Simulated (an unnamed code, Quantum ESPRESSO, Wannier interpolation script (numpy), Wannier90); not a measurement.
# Do two codes agree on the Hall response of 2H PtSeTe monolayer?, part 2 of 2

The same cell of 2H PtSeTe monolayer goes through two programs. Which numbers are robust?

unnamed code, and Quantum ESPRESSO with Wannier90; PBE, plane waves, spinors with spin–orbit coupling; Wannier interpolation.

So far. Step 7 (Sums over the zone): On the meshes from coarse to fine the spin Hall component z:xy at 100 K reads 0.273, 0.014 and 0.061 (hbar/e) e²/h. The value is small, and the last step changes it by about 0.05. Step 8 (Self-consistent run, Quantum ESPRESSO): The run, held to time reversal, converged; its Fermi energy lies at 1.62 eV on this program's zero.

## Step 11: Wannier90

The subspace is chosen for smoothness across the zone with the frozen states kept; with no localisation steps the functions are the projections of the trial orbitals on that subspace.

w.win reads:

```
num_wann = 28
num_bands = 94
exclude_bands = 1-28
dis_win_max = 19.18
dis_froz_max = 3.91
dis_num_iter = 40
dis_conv_tol = 1e-7
dis_mix_ratio = 0.8
num_iter = 0
conv_tol = 1e-6
conv_window = 4
num_print_cycles = 50
guiding_centres = true
spinors = true
spn_formatted = true
write_u_matrices = true
begin projections
f=-0.000000,-0.000000,0.501364:s;d
f=0.333333,0.666667,0.589761:s;p
f=0.333333,0.666667,0.408875:s;p
end projections
begin unit_cell_cart
ang
 3.80165575 0.00000000 0.00000000
 -1.90082787 3.29233045 0.00000000
 0.00000000 0.00000000 16.43000000
end unit_cell_cart
begin atoms_frac
Pt -0.00000000 -0.00000000 0.50136419
Se 0.33333333 0.66666667 0.58976063
Te 0.33333333 0.66666667 0.40887518
end atoms_frac
mp_grid = 4 4 1
begin kpoints
 0.0000000000 0.0000000000 0.0000000000
 0.0000000000 0.2500000000 0.0000000000
 0.0000000000 0.5000000000 0.0000000000
 ... (the rest of the uniform mesh)
end kpoints
```

Launch:

```sh
OMP_NUM_THREADS=1 mpirun -n 4 wannier90.x w > wannier90.out
```

Wannier90's subspace iteration was stopped at its cap, which is common practice; the check of the interpolation is the first test of the model.

This step gave:

```yaml
gauge_invariant_spread: 33.78 Å²
diagonal_spread: 0.02623 Å²
off_diagonal_spread: 11.69 Å²
total_spread: 45.49 Å²
```

Interpolated by postw90 (geninterp) along a path through the zone, the model misses the run's bands near the Fermi energy by 24 meV r.m.s. (99 meV at most).

## Step 12: Berry-phase sums

The same sums are made on Wannier90's model.

A script takes Wannier90's subspace and gauge as they are, with no iterations of its own, and reads the exact spin matrices. Pairs of states closer than 0.02 eV are damped in the spin and orbital sums (the key broadening serves the optics alone). Meshes are rounded to multiples of the Wannier mesh, and the results are averaged over the point group, which imposes its zeros and equalities. The cell holds 16.4 Å along the normal, vacuum included. Logs give S/cm of that cell; tables and results give the sheet's conductance, and components with a current or field along the normal have no meaning.

berry.in reads:

```
seed = w
model = wannier90
reduce_mesh = true
fermi_energy = 1.61935
temperature = 100
threads = 4
electrons = 22
meshes = 48 48 1  108 108 1  160 160 1
outer_window = -13.01 19.18
frozen_window = -13.01 3.91
broadening = 0.2
plane = -0.5 -0.5 -0.0  1 0 0  0 1 0
plane_points = 61
node_window = 0.2
node_mesh = 14
```

Launch:

```sh
python berry.py berry.in
```

It took 7.2 s on 4 threads; peak memory 0.14 GiB.

Counting electrons on the dense mesh moves the Fermi energy by +49 meV from the typed one; the mesh and smearing of the self-consistent run and the miss of the model all enter. All sums of the script use the moved value.

The model follows the run's bands within 1.5 eV of the Fermi energy to 24 meV r.m.s. and 99 meV at worst, inside the 50 and 400 meV that were set as limits.

On the meshes from coarse to fine the spin Hall component z:xy at 100 K reads 0.284, 0.198 and 0.199 (hbar/e) e²/h. The last step changes it by under 1 %.

## Step 13: The two chains compared

Potentials: norm-conserving in the unnamed code, norm-conserving in Quantum ESPRESSO (PseudoDojo in both, but not the same files for Te). Cutoffs 940 and 993.2 eV, self-consistent meshes 6×6×1 and 6×6×1, smearing 0.05 and 0.05 eV.

```
                                              quantity  unnamed  Quantum ESPRESSO
                spin Hall conductivity ((hbar/e) e²/h)    0.061             0.199
miss along the path near the Fermi energy, r.m.s. (eV)  0.02869            0.0238
```

The runs together. Spin Hall conductivity against shift of the Fermi energy, zero at the neutral filling; values in (hbar/e) e²/h:

```
shift of the Fermi energy (eV)  unnamed  Quantum ESPRESSO
                         -1.50    0.39             0.312
                         -1.40   0.332             0.366
                         -1.30   0.235             0.276
                         -1.20   0.216             0.232
                         -1.10   0.206             0.214
                         -1.00   0.185             0.208
                         -0.90   0.218             0.218
                         -0.80   0.322             0.283
                         -0.65   0.161             0.156
                         -0.55    0.12             0.088
                         -0.45   0.165             0.146
                         -0.35   0.265              0.27
                         -0.25   0.462             0.567
                         -0.15   0.877              1.02
                         -0.05   0.338             0.595
                          0.00   0.061             0.199
                          0.05   0.331              0.27
                          0.15   0.816             0.677
                          0.25   0.871             0.838
                          0.35   0.651             0.568
                          0.45   0.837             0.656
                          0.55   0.979             0.752
                          0.65    1.08             0.941
                          0.80    1.47              1.37
                          0.90    2.03              1.88
                          1.00    2.69              2.54
                          1.10    2.10              2.38
                          1.20   0.452             0.416
                          1.30  -0.018            -0.021
                          1.40  -0.041            -0.039
                          1.50  -0.041            -0.039
```

## Step 14: Summary of results

| Quantity | Value |
| --- | --- |
| spin Hall conductivity, the unnamed code | 0.061 (hbar/e) e²/h |
| spin Hall conductivity, Quantum ESPRESSO | 0.199 (hbar/e) e²/h |

**Reading.** The spin Hall conductivities, 0.061 and 0.199, differ by 69 % of the larger, more than the last mesh step of either sum. The cause can lie in the models or in the self-consistent states themselves; these runs don't tell which. In doubt for the unnamed code: the spin Hall value (not converged in the mesh; on the coarsest mesh the averaging over the point group removed a part that isn't small against it). In doubt for Quantum ESPRESSO: the spin Hall value (on the coarsest mesh the averaging over the point group removed a part that isn't small against it; on a common mesh the model from a second program gives 0.0611 against 0.199 for one component). Over the scan the two curves (z:xy) lie furthest apart at a shift of 1.10 eV (2.10 against 2.38), which is 10 % of the larger curve's peak. Both models are summed by one script on like meshes, so this tests the states and the Wannier functions, not the sum. The spin operators differ too: projected for the unnamed code, exact for Quantum ESPRESSO. Only the intrinsic part is computed; wherever there are carriers, scattering adds side-jump and skew parts of either sign.

[Logs and program files are shortened in this print: banners, set-up blocks, solver, clock and traceback lines can be left out without a mark of their own.]

[Logs are printed without paths, hosts, clocks, repeated set-up lines and the standing remarks that a program may print on its own settings, such as how far it seeks lower states.]

[Hosts, paths, dates, database ids (printed as entryN), source tags and the programs' standing remarks are cut or masked in the printed files.]

[Where a cell is said to come from a database of computed structures, the database is the Materials Project.]

[Lattice constants of own cells that a recipe calls measured were typed without a cited source.]

[This study's Quantum ESPRESSO runs used version 7.5.]
